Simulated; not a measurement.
**Scatterers in a linear C chain**

Which defect blocks the current most, and in which spin?

Program: an electronic-structure code. Level of theory: DFT LDA, plane waves, PAW; relaxation of a chain's period, in the first sound run; inputs show where later runs differ. Results are calculated unless marked as measured.

## Step 1: Set-up

The cell holds 1 atom: 1 C. Its edges and angles: a = 7.500 Å, b = 7.500 Å, c = 1.414 Å, α = 90.0°, β = 90.0°, γ = 90.0°. Vacuum lies along a and b. The structure's axis is c.

## Step 2: Relaxation of atoms and period

Band widths follow the bond lengths, so the chain is relaxed first. The atoms and the third cell vector are free; the box across stays fixed as vacuum. Moments are seeded so that a magnetic state can form if it lies lower. A Fermi-Dirac smearing is set since the result may be a metal. The pressure printed is a third of the stress's trace over the whole box, vacuum included; only the stress along the axis is relaxed.

File input.yaml:

```yaml
crystal:
  lattice:
    - [7.5, 0.0, 0.0]
    - [0.0, 7.5, 0.0]
    - [0.0, 0.0, 1.4136]
  atoms:
    - { symbol: C, position: [0.5, 0.5, 0.0], spin: 0.3 }
magnetization:
  spin_polarized: true
kpoints:
  mp_grid: { grid: [1, 1, 57] }
scf:
  occupations: { method: fermi_dirac, width: 0.05 }
hamiltonian:
  xc: lda
relax:
  cell: { fix: [a, b, alpha, beta, gamma] }
  max_steps: 60
```

Started as:

```
$ dft run input.yaml --threads 4 --pin off --max-ram 8192MiB --backend cpu --events-out ev --progress --plain --runs-dir out
```

Numbers of over 12 decimals in the logs are rounded to 6 here.

What it wrote:

```text
Engine: dft, x86_64-unknown-linux-gnu
Pseudopotentials: kind: paw
Pseudopotential: C, paw, valence charge 4, recommended cutoff 420 eV (normal), C.paw
Functional definition: SPW92
  exchange = slater_x
  correlation = pw_c
Crystal: 1 atoms, lattice volume = 79.515 Å³
Basis set: ecut = 420 eV, 1581 PW (Γ)
Bands: 7, of which v1, the nominal top of the filled ones, is band 2 counted from 1 (1 counted from 0)
Symmetry: 16 space group operations
Space group: P4/mmm (ITA 123), of the structure as read, at distance tolerance 4.3e-5 Å
Magnetic group: BNS 123.339 (UNI 999), of the structure as read, at distance tolerance 4.3e-5 Å
k-points: 29 of 57
Non-local potential: C, projectors of the file, l = 0: 2, l = 1: 2, l = 2: 1
PAW form: soft (Blöchl's): semilocal exchange-correlation on the pseudo side does not see the compensation charge
PAW frozen core: C, regenerated for the run's functional, and the local potential with it (the file was generated under x = pbe(κ = 0.804, μ = 0.219515), c = pbe(β = 0.066725))
PAW one-centre angular grid: C, 110 points (default); XC on 64 Gauss nodes
Initial density: superposition of atomic densities (neutral atoms: chi_scale 0, normalization atom)
Starting moments: Σ|m| = 0.3 μB on 1 of 1 site
Initial wavefunctions: pseudopotential atomic-orbital guess
Functional: x = slater, c = lda
SCF iter   1: F=—  HF=-241.467321 eV  |F-HF|=—  |Δ(HF+E_count)|=         —  Δρ=2.03e-2 (↑1.39e-2 ↓2.03e-2)  dr2=7.58e-1  dr2_m=2.92e-2  M=0.040 μB ∫|m|=0.042 μB  β_m=0.30  ethr=3.10e-3  ⟨swp⟩=6.2  Hψ=3231  notcnv=0
preconditioner: auto → none  [insulator: Δε(μ)=0.420 eV  Ē_g=16.344 eV  σ=0.050 eV  W_gap=0.54  n_scr=8 (ndim 8)  ℏωp=7.3 eV  f_vac=0.680  D(μ)=0.40/eV (n_scr^D=4)  ε∞_Penn≈1.2]
SCF iter   2: F=—  HF=-241.254797 eV  |F-HF|=—  |Δ(HF+E_count)|=   2.13e-1  Δρ=1.23e-2 (↑8.53e-3 ↓1.23e-2)  dr2=2.15e-1  dr2_m=1.55e-2  M=0.035 μB ∫|m|=0.037 μB  β_m=0.30  ethr=3.10e-3  ⟨swp⟩=2.8  Hψ=1192  notcnv=0  defer=30
SCF iter   3: F=—  HF=-241.186367 eV  |F-HF|=—  |Δ(HF+E_count)|=   6.84e-2  Δρ=4.55e-3 (↑4.55e-3 ↓3.76e-3)  dr2=8.25e-3  dr2_m=7.94e-3  M=0.034 μB ∫|m|=0.034 μB  β_m=0.30  ethr=3.10e-3  ⟨swp⟩=2.1  Hψ=728  notcnv=0  defer=30
SCF iter   4: F=—  HF=-241.189101 eV  |F-HF|=—  |Δ(HF+E_count)|=   2.73e-3  Δρ=2.62e-3 (↑2.16e-3 ↓2.62e-3)  dr2=5.01e-4  dr2_m=4.09e-3  M=0.032 μB ∫|m|=0.032 μB  β_m=0.30  ethr=2.06e-4  ⟨swp⟩=2.7  Hψ=700  notcnv=0  defer=42
SCF iter   5: F=—  HF=-241.190614 eV  |F-HF|=—  |Δ(HF+E_count)|=   1.51e-3  Δρ=1.77e-3 (↑1.77e-3 ↓1.75e-3)  dr2=6.25e-6  dr2_m=2.25e-3  M=0.028 μB ∫|m|=0.029 μB  β_m=0.30  ethr=1.25e-5  ⟨swp⟩=2.1  Hψ=482  notcnv=0  defer=42
SCF iter   6: F=—  HF=-241.191541 eV  |F-HF|=—  |Δ(HF+E_count)|=   9.28e-4  Δρ=1.34e-3 (↑1.32e-3 ↓1.34e-3)  dr2=6.28e-7  dr2_m=1.29e-3  M=0.025 μB ∫|m|=0.025 μB  β_m=0.30  ethr=1.56e-7  ⟨swp⟩=2.1  Hψ=538  notcnv=0  defer=40
SCF iter   7: F=—  HF=-241.192066 eV  |F-HF|=—  |Δ(HF+E_count)|=   5.24e-4  Δρ=1.03e-3 (↑1.03e-3 ↓1.03e-3)  dr2=6.24e-10  dr2_m=7.72e-4  M=0.021 μB ∫|m|=0.021 μB  β_m=0.30  ethr=2.50e-9  ⟨swp⟩=5.3  Hψ=1066  notcnv=0
Mixer restart at iter 7: flushing history
spin-set hold released at iteration 7 (site moments contracting): the magnetisation degrees of freedom join the quasi-Newton model from the next iteration; the mixer history was flushed
SCF iter   8: F=—  HF=-241.192381 eV  |F-HF|=—  |Δ(HF+E_count)|=   3.15e-4  Δρ=8.09e-4 (↑8.09e-4 ↓8.08e-4)  dr2=3.18e-10  dr2_m=4.77e-4  M=0.018 μB ∫|m|=0.018 μB  β_m=0.59  ethr=1.56e-11  ⟨swp⟩=5.0  Hψ=1026  notcnv=0
SCF iter   9: F=—  HF=-241.192921 eV  |F-HF|=—  |Δ(HF+E_count)|=   5.40e-4  Δρ=1.66e-4 (↑1.66e-4 ↓1.66e-4)  dr2=2.85e-12  dr2_m=2.00e-5  M=0.004 μB ∫|m|=0.004 μB  β_m=0.82  ethr=7.96e-12  ⟨swp⟩=5.8  Hψ=1144  notcnv=0
SCF iter  10: F=—  HF=-241.192948 eV  |F-HF|=—  |Δ(HF+E_count)|=   2.71e-5  Δρ=1.97e-5 (↑1.97e-5 ↓1.97e-5)  dr2=7.81e-13  dr2_m=2.83e-7  M=0.000 μB ∫|m|=0.000 μB  β_m=0.91  ethr=1.00e-12  ⟨swp⟩=4.8  Hψ=1008  notcnv=0
SCF iter  11: F=—  HF=-241.192948 eV  |F-HF|=—  |Δ(HF+E_count)|=   2.10e-7  Δρ=1.82e-6 (↑1.82e-6 ↓1.80e-6)  dr2=6.16e-13  dr2_m=2.38e-9  M=-0.000 μB ∫|m|=0.000 μB  β_m=0.96  ethr=1.00e-12  ⟨swp⟩=4.0  Hψ=915  notcnv=0
SCF iter  12: F=—  HF=-241.192948 eV  |F-HF|=—  |Δ(HF+E_count)|=   2.82e-9  Δρ=2.06e-7 (↑2.06e-7 ↓1.92e-7)  dr2=4.80e-13  dr2_m=2.88e-11  M=0.000 μB ∫|m|=0.000 μB  β_m=0.93  ethr=1.00e-12  ⟨swp⟩=2.6  Hψ=761  notcnv=0
SCF iter  13: F=-241.192948 eV  HF=-241.192948 eV  |F-HF|=0.00e0  |Δ(HF+E_count)|=  4.10e-11  Δρ=2.31e-8 (↑1.36e-8 ↓2.31e-8)  dr2=2.72e-13  dr2_m=2.18e-13  M=0.000 μB ∫|m|=0.000 μB  ethr=1.00e-12  ⟨swp⟩=1.5  Hψ=617  notcnv=0
WARN: the starting moments were not kept: the SCF closed with an absolute magnetisation of 6.6e-7 μB, where they sum to 0.3 μB in size (1 site). That is at most 0.1 of that sum. Measured as dr2_m measures the in/out step, that magnetisation stands 3.2e-13 eV from none, at or under the dr2_threshold of 1.0e-7 eV: it is no larger than a step whose dr2_m would equal this threshold. The system may hold no moment; this SC [...]
SCF 1 converged in 13 iterations: F = -241.192948 eV  dr2 = 2.72e-13
  greatest PAW one-centre occupation: 0.621 electrons in one spin orbital (limit 2), on the C atom at site 0 (counted from 0), in its partial waves of l = 0
relax step   1: F+E_penalty+E_count = -241.19294804 eV  Δ(F+E_penalty+E_count) = +0.000e0 eV  max|allowed force component| = 0.000e0 eV/Å  Δτ_max = 0.0000 Å  P = -7.037 GPa  Ω = 79.515 Å³  fix = [a, b, alpha, beta, gamma]  reactions: a +0.015, b +0.015 GPa  (13 SCF iters, dr2 threshold 1.00e-7 eV, accepted)
Crystal: 1 atoms, lattice volume = 75.589 Å³
Basis set: ecut = 420 eV, 1501 PW (Γ)
Initial density: handed on by an earlier stage of this run
Starting moments: Σ|m| = 0.3 μB on 1 of 1 site; this step starts from the density that it was given
Initial wavefunctions: those handed on with the density
iter 1 solved again at ethr=1.86e-3 eV; its pass at ethr=3.10e-3 eV (dr2=7.43e-2 eV) is discarded
SCF iter   1: F=—  HF=-241.648950 eV  |F-HF|=—  |Δ(HF+E_count)|=         —  Δρ=5.09e-3 (↑4.64e-3 ↓5.09e-3)  dr2=7.54e-2  dr2_m=8.55e-5  M=0.005 μB ∫|m|=0.005 μB  β_m=0.30  ethr=1.86e-3  ⟨swp⟩=1.0  Hψ=4221  notcnv=0
preconditioner: auto → none  [insulator: Δε(μ)=0.641 eV  Ē_g=18.660 eV  σ=0.050 eV  W_gap=0.72  n_scr=8 (ndim 8)  ℏωp=8.5 eV  f_vac=0.716  D(μ)=0.52/eV (n_scr^D=4)  ε∞_Penn≈1.2]
[...]
SCF iter   5: F=—  HF=-241.778466 eV  |F-HF|=—  |Δ(HF+E_count)|=   5.93e-7  Δρ=2.15e-5 (↑2.15e-5 ↓1.94e-5)  dr2=1.53e-8  dr2_m=2.69e-7  M=0.001 μB ∫|m|=0.001 μB  β_m=0.91  ethr=2.50e-9  ⟨swp⟩=3.3  Hψ=1354  notcnv=0
iter 6 did not close the SCF: its close was put off for a magnetic moment that had not settled (scf_convergence_deferred on its scf_iter line)
SCF iter   6: F=-241.778466 eV  HF=-241.778466 eV  |F-HF|=4.48e-9  |Δ(HF+E_count)|=   3.60e-7  Δρ=4.23e-6 (↑2.99e-6 ↓4.23e-6)  dr2=2.84e-9  dr2_m=8.06e-9  M=0.000 μB ∫|m|=0.000 μB  β_m=0.95  ethr=3.82e-10  ⟨swp⟩=3.8  Hψ=915  notcnv=0
iter 7 did not close the SCF: its close was put off for a magnetic moment that had not settled (scf_convergence_deferred on its scf_iter line)
SCF iter   7: F=-241.778466 eV  HF=-241.778466 eV  |F-HF|=2.41e-11  |Δ(HF+E_count)|=   1.02e-8  Δρ=1.35e-7 (↑1.35e-7 ↓1.14e-7)  dr2=3.50e-11  dr2_m=4.61e-12  M=0.000 μB ∫|m|=0.000 μB  β_m=0.98  ethr=7.10e-11  ⟨swp⟩=1.3  Hψ=1121  notcnv=0
SCF iter   8: F=-241.778466 eV  HF=-241.778466 eV  |F-HF|=5.68e-14  |Δ(HF+E_count)|=  9.86e-12  Δρ=5.85e-9 (↑5.85e-9 ↓5.45e-9)  dr2=6.90e-14  dr2_m=1.13e-14  M=0.000 μB ∫|m|=0.000 μB  ethr=1.00e-12  ⟨swp⟩=1.0  Hψ=1098  notcnv=0
the starting moments were not kept: the SCF closed with an absolute magnetisation of 8.6e-8 μB, where they sum to 0.3 μB in size (1 site). That is at most 0.1 of that sum. Measured as dr2_m measures the in/out step, that magnetisation stands 4.2e-15 eV from none, at or under the dr2_threshold of 1.0e-7 eV: it is no larger than a step whose dr2_m would equal this threshold.
SCF 3 converged in 8 iterations: F = -241.778466 eV  dr2 = 6.90e-14
  greatest PAW one-centre occupation: 0.692 electrons in one spin orbital (limit 2), on the C atom at site 0 (counted from 0), in its partial waves of l = 0
relax step   3: F+E_penalty+E_count = -241.77846634 eV  Δ(F+E_penalty+E_count) = -1.628e-1 eV  max|allowed force component| = 0.000e0 eV/Å  Δτ_max = 0.0000 Å  P = +0.061 GPa  Ω = 71.712 Å³  energy of the carried Pulay correction = +3.046e-3 eV  fix = [a, b, alpha, beta, gamma]  reactions: a +0.034, b +0.034 GPa  (8 SCF iters, dr2 threshold 1.00e-7 eV, accepted)
[...]
relax step   4: F+E_penalty+E_count = -241.77846411 eV  Δ(F+E_penalty+E_count) = +2.230e-6 eV  max|allowed force component| = 0.000e0 eV/Å  Δτ_max = 0.0000 Å  P = +0.021 GPa  Ω = 71.743 Å³  energy of the carried Pulay correction = +3.034e-3 eV  fix = [a, b, alpha, beta, gamma]  reactions: a +0.034, b +0.034 GPa  (6 SCF iters, dr2 threshold 3.32e-8 eV, accepted)
Initial wavefunctions: pseudopotential atomic-orbital guess (no wavefunctions were taken with the density)
iter 1 solved again at ethr=1.02e-7 eV; its pass at ethr=3.10e-3 eV (dr2=4.08e-6 eV) is discarded
SCF iter   1: F=—  HF=-241.776718 eV  |F-HF|=—  |Δ(HF+E_count)|=         —  Δρ=8.22e-5 (↑8.22e-5 ↓8.22e-5)  dr2=1.90e-6  dr2_m=1.77e-13  M=-0.000 μB ∫|m|=0.000 μB  β_m=0.30  ethr=1.02e-7  ⟨swp⟩=3.2  Hψ=4443  notcnv=0
preconditioner: auto → none  [insulator: Δε(μ)=0.750 eV  Ē_g=19.350 eV  σ=0.050 eV  W_gap=0.75  n_scr=12 (ndim 8)  ℏωp=8.8 eV  f_vac=0.734  D(μ)=0.53/eV (n_scr^D=4)  ε∞_Penn≈1.2]
SCF iter   2: F=—  HF=-241.776719 eV  |F-HF|=—  |Δ(HF+E_count)|=   5.46e-7  Δρ=5.73e-5 (↑5.73e-5 ↓5.73e-5)  dr2=8.81e-7  dr2_m=6.14e-14  M=-0.000 μB ∫|m|=0.000 μB  β_m=0.62  ethr=4.74e-8  ⟨swp⟩=1.0  Hψ=406  notcnv=0
SCF iter   3: F=—  HF=-241.776719 eV  |F-HF|=—  |Δ(HF+E_count)|=   3.16e-7  Δρ=2.82e-6 (↑2.82e-6 ↓2.82e-6)  dr2=2.01e-9  dr2_m=1.92e-13  M=-0.000 μB ∫|m|=0.000 μB  β_m=0.64  ethr=2.20e-8  ⟨swp⟩=1.1  Hψ=419  notcnv=0
SCF iter   4: F=—  HF=-241.776719 eV  |F-HF|=—  |Δ(HF+E_count)|=   5.46e-9  Δρ=4.17e-7 (↑4.16e-7 ↓4.17e-7)  dr2=2.08e-10  dr2_m=2.31e-15  M=-0.000 μB ∫|m|=0.000 μB  β_m=0.82  ethr=5.02e-11  ⟨swp⟩=2.0  Hψ=518  notcnv=0
SCF iter   5: F=—  HF=-241.776719 eV  |F-HF|=—  |Δ(HF+E_count)|=  1.07e-11  Δρ=2.44e-7 (↑2.38e-7 ↓2.44e-7)  dr2=1.23e-10  dr2_m=7.40e-15  M=-0.000 μB ∫|m|=0.000 μB  β_m=0.70  ethr=5.20e-12  ⟨swp⟩=2.0  Hψ=524  notcnv=0
SCF iter   6: F=—  HF=-241.776719 eV  |F-HF|=—  |Δ(HF+E_count)|=  4.32e-11  Δρ=1.05e-7 (↑1.01e-7 ↓1.05e-7)  dr2=2.09e-11  dr2_m=2.87e-15  M=-0.000 μB ∫|m|=0.000 μB  β_m=0.85  ethr=3.08e-12  ⟨swp⟩=1.7  Hψ=504  notcnv=0
SCF iter   7: F=-241.776719 eV  HF=-241.776719 eV  |F-HF|=1.25e-12  |Δ(HF+E_count)|=  8.19e-12  Δρ=2.91e-8 (↑2.74e-8 ↓2.91e-8)  dr2=1.58e-12  dr2_m=5.46e-16  M=-0.000 μB ∫|m|=0.000 μB  ethr=1.00e-12  ⟨swp⟩=5.1  Hψ=1054  notcnv=0
the starting moments were not kept: the SCF closed with an absolute magnetisation of 8.1e-9 μB, where they sum to 0.3 μB in size (1 site). That is at most 0.1 of that sum. Measured as dr2_m measures the in/out step, that magnetisation stands 6.3e-17 eV from none, at or under the dr2_threshold of 1.0e-11 eV: it is no larger than a step whose dr2_m would equal this threshold.
SCF 5 converged in 7 iterations: F = -241.776719 eV  dr2 = 1.58e-12
relax step   5: F+E_penalty+E_count = -241.77671885 eV  Δ(F+E_penalty+E_count) = +1.745e-3 eV  max|allowed force component| = 0.000e0 eV/Å  Δτ_max = 0.0000 Å  P = -0.009 GPa  Ω = 71.743 Å³  fix = [a, b, alpha, beta, gamma]  reactions: a +0.010, b +0.010 GPa  stress off target by 4.52e-2 GPa on what of the cell is left free  SCF on the basis re-selected at this cell (its energy is not comparable with the rows above)  (7 SCF iters)
basis re-selected at this cell: Δ(F+E_penalty+E_count) = +1.745e-3 eV, ΔP = -0.030 GPa vs the last step (what re-selecting the basis moved, of the pressure what is left beyond the Pulay correction that the steps carried, after the strain that the cell walked since its last selection, with what the two solves' SCF thresholds leave and, on support functions, any second-order correction that the steps lacked; it is no measure of the basis error at this ecutwfc). The dense FFT grid was sized anew with the basis: this SCF ran on 54×54×9 points, the steps before it on 54×54×10, so part of this shift can come from that change (see relax.cell in the input reference). [rest of the remark cut]
SCF converged after 7 iterations
Magnetization: -0.0000 μB (2.0000 up, 2.0000 down)
Absolute magnetization: 0.0000 μB (∫|ρ↑−ρ↓|, with the PAW one-centre terms)
Spin contamination: 0.0000 ħ² per cell (⟨S²⟩ above its minimum at these occupations)
Per-site moments (μB) at R_I (Å): [(-3.84031275572536e-9, 0.526112)]
Free energy (F): -241.776719 eV
Harris-Foulkes:  -241.776719 eV  (|F-HF|=1.25e-12)
Internal energy: -241.772773 eV  (E = F + TS)
E sigma→0 (E₀):  -241.774746 eV
Entropy (-TS):   -0.003946 eV (-3.946 meV/atom)
Fermi energy:    -4.138017 eV
--- Per-component energies (eV) ---
  E_band       = -48.871845
  E_kinetic    = 88.788845
  E_local      = -466.304326  (includes V_loc(G=0)·N_el)
  E_nonlocal   = 29.195934
  E_hartree    = 182.175569
  E_xc         = -46.028794
  E_vxc        = -57.108956  (∫ρ·V_xc dr)
  E_paw        = -92.013314  (= ΣΔE_a)
  E_vpaw       = -7.794508  (= ΣTr[D̂ρ^β])
  E_aug_tail   = 0.000010  (compensation charges beyond the density's cutoff)
  E_ewald      = 62.350472
  E_core_change = 0.062833  (= ΣΔE_core)
  E_smearing   = -0.003946  (= −TS)
  E_closure    = 0.000000  (closes the sum)
  Σ components = -241.776719   (vs F -241.776719, Δ=0.00e0)
--- Forces (eV/Å), atoms counted from 1 ---
  atom   1  C      0.00000000     0.00000000     0.00000000
  max |Σ_I F_I| component: 1.58e-30 eV/Å
--- Stress (GPa, compression-positive) ---
        0.009557       0.000000       0.000000
        0.000000       0.009557       0.000000
        0.000000       0.000000      -0.045202
  P = ⅓ Tr σ = -0.0087 GPa (-0.087 kbar)
--- Relaxed structure (4 steps of the walk, 4 accepted, 1 SCFs on fresh bases) ---
  F+E_penalty+E_count = -241.77671885 eV   max|allowed force component| = 0.000e0 eV/Å   (the final SCF, on the basis selected at the relaxed cell)
  cell:  # Å, volume = 71.7425 Å³
    - [7.5, 0.0, 0.0]
    - [0.0, 7.5, 0.0]
    - [0.0, 0.0, 1.275422]
  atoms:
    - { symbol: C, position: [0.5, 0.5, 0.0] }
```

The job ended after 2.2 s (4 threads of AMD EPYC 9R14 (Zen 4), shared host; peak memory 0.36 GiB).

Step by step:

```csv
step,energy less that of the first step (eV),largest force component (eV/Å),pressure (GPa),volume (Å³)
1,0.0000,0.0000,-7.04,79.52
2,-0.4227,0.0000,-4.19,75.59
3,-0.5855,0.0000,0.06,71.71
4,-0.5855,0.0000,0.02,71.74
5*,-0.5838,0.0000,-0.01,71.74
```

Relaxation steps marked * repeat the geometry before them on a plane-wave basis chosen anew for their cell, so energy and pressure can jump there.

```csv
cell as run,before,after,change
c (Å),1.414,1.275,-9.8 %
```

Final coordinates:

```xyz
1
Lattice="7.5000 0.0000 0.0000 0.0000 7.5000 0.0000 0.0000 0.0000 1.2754" Properties=species:S:1:pos:R:3
C     3.7500    3.7500    0.0000
```

This step gave:

```
energy at zero smearing    : -241.7747 eV
cell length along the wire : 1.275 Å
```

The cell's length comes to 1.275 Å with no moment.

## Step 3: The wire at its relaxed period

This step: DFT LDA, plane waves, PAW; channels and complex bands of a perfect chain.

At the relaxed period the Bloch states of the perfect chain are found at each energy: those that move forward count the open channels, and those that decay describe how a disturbance dies away inside the wire itself. An energy step of 0.035 eV is under the 0.039 eV that the program asks for its thermal average at 300 K.

File input.yaml:

```yaml
crystal:
  lattice:
    - [7.5, 0.0, 0.0]
    - [0.0, 7.5, 0.0]
    - [0.0, 0.0, 1.2754223392]
  atoms:
    - { symbol: C, position: [0.5, 0.5, 0.0] }
kpoints:
  mp_grid: { grid: [1, 1, 63] }
scf:
  occupations: { method: fermi_dirac, width: 0.05 }
hamiltonian:
  xc: lda
output:
  transmission:
    e_range: [-2, 2]
    de: 0.035
    kmesh: [1, 1]
    reduced_basis: true
    leads: [[0, 0]]
```

What it wrote:

```text
[...]
Crystal: 1 atoms, lattice volume = 71.743 Å³
Basis set: ecut = 420 eV, 1389 PW (Γ)
Bands: 6, of which v1, the nominal top of the filled ones, is band 2 counted from 1 (1 counted from 0)
Symmetry: 16 space group operations
[...]
k-points: 32 of 63
[...]
SCF iter   1: F=—  HF=-241.775302 eV  |F-HF|=—  |Δ(HF+E_count)|=         —  Δρ=4.65e-3  dr2=5.56e-3  ethr=1.77e-3  ⟨swp⟩=5.7  Hψ=1652  notcnv=0
[...]
SCF iter   6: F=-241.777108 eV  HF=-241.777108 eV  |F-HF|=1.11e-11  |Δ(HF+E_count)|=   1.85e-9  Δρ=1.15e-7  dr2=9.76e-12  ethr=7.60e-12  ⟨swp⟩=3.0  Hψ=816  notcnv=0
SCF 1 converged in 6 iterations: F = -241.777108 eV  dr2 = 9.76e-12
[...]
transmission: 2 of 12 steps passed
transmission: 4 of 12 steps passed
[...]
transmission: 12 of 12 steps passed
SCF converged after 6 iterations
Free energy (F): -241.777108 eV
[...]
Internal energy: -241.773538 eV  (E = F + TS)
E sigma→0 (E₀):  -241.775323 eV
Entropy (-TS):   -0.003571 eV (-3.571 meV/atom)
Fermi energy:    -3.896589 eV
[...]
--- Band table (eV; the first three rows and the last of 32) ---
[...]
--- Transmission ---
  basis      : 497 plane waves across, 2 finite elements along
  points     : 1, standing for a mesh of 1 x 1
  filling    : by the input's occupations and mesh, since the crystals that have channels conduct as metals do. If one of these is a semiconductor, that mesh has misplaced its level
  energies   : 115 from -2.000000 to 1.990000 eV about the Fermi level, 0.035000 eV apart; the leads are filled to 0.000000 eV, and channels, transmission and decay are at -0.005000 eV
  crystal 0  : C1, at the sites [0, 0], period 1.2754 Å: whole cells are its period
    offset         : up to 0.0000 Å between an atom of the period and one for which it stands
    filled         : 114.2 meV over the level at which it is neutral
    channels       : 2.000000e0 a spin
    conductance    : 2.7549e14 S/m² at 300 K; may be off by some 0.0 % by where its bands' edges are placed, 0.0 % from the distance to neutral
```

Elapsed: 2.7 s, on 4 threads; peak memory 0.4 GiB.

Reading the cycles: dr2 is the Hartree energy of the density residual (eV), the measure of convergence; HF is the Harris–Foulkes estimate of the energy, which meets the free energy F at convergence.

Numbers from this step:

* energy at zero smearing: -241.7753 eV
* channels at the energy nearest the Fermi level, one spin: 2
* conductance of the lead as this run defines it: 2.000 G₀
* band gap: 0 eV

The open channels of the lead, one spin stays at 2 for energy from -2 to 1.99 eV.

The slowest values at each energy, most degenerate partners merged, listed up to 1.5 1/Å. The Im kz of the slowest decaying states by energy, zero at the Fermi level:

```csv
energy (eV),decay 1 (Å⁻¹),decay 2 (Å⁻¹),decay 3 (Å⁻¹),decay 4 (Å⁻¹)
-2.000,0.925,1.30,1.49,-
-1.790,0.927,1.27,1.47,-
-1.615,0.929,1.26,1.45,-
-1.405,0.93,1.23,1.43,1.48
-1.195,0.931,1.21,1.42,1.46
-0.985,0.931,1.19,1.40,1.44
-0.810,0.931,1.17,1.38,1.43
-0.600,0.931,1.14,1.36,1.41
-0.390,0.930,1.12,1.34,1.39
-0.215,0.929,1.09,1.32,1.37
-0.005,0.927,1.07,1.30,1.35
0.205,0.925,1.04,1.28,1.33
0.415,0.922,1.01,1.26,1.31
0.590,0.920,0.989,1.24,1.29
0.800,0.916,0.960,1.22,1.27
1.010,0.912,0.930,1.19,1.25
1.185,0.904,0.909,1.17,1.23
1.395,0.872,0.904,1.15,1.21
1.605,0.838,0.899,1.13,1.18
1.815,0.804,0.893,1.10,1.16
```

By hand: the program gives 2.7549 × 10^14 S/m² over the cell's cross-section of 56.25 Å² = 5.625 × 10^-19 m², so one cell conducts 1.550 × 10^-4 S. Divided by G0 = 2e²/h = 7.748 × 10^-5 S this is 2.00 G0, a resistance of 6.45 kΩ.

At the computed energy nearest the Fermi level there are 2 channels a spin, and the thermal average gives 2.00 G₀.

[end of part 1 of 5]

[Logs are printed without paths, hosts, clocks, repeated set-up lines and the standing remarks that a program may print on its own settings, such as how far it seeks lower states.]

[Hosts, paths, dates, database ids (printed as entryN), source tags and the programs' standing remarks are cut or masked in the printed files.]
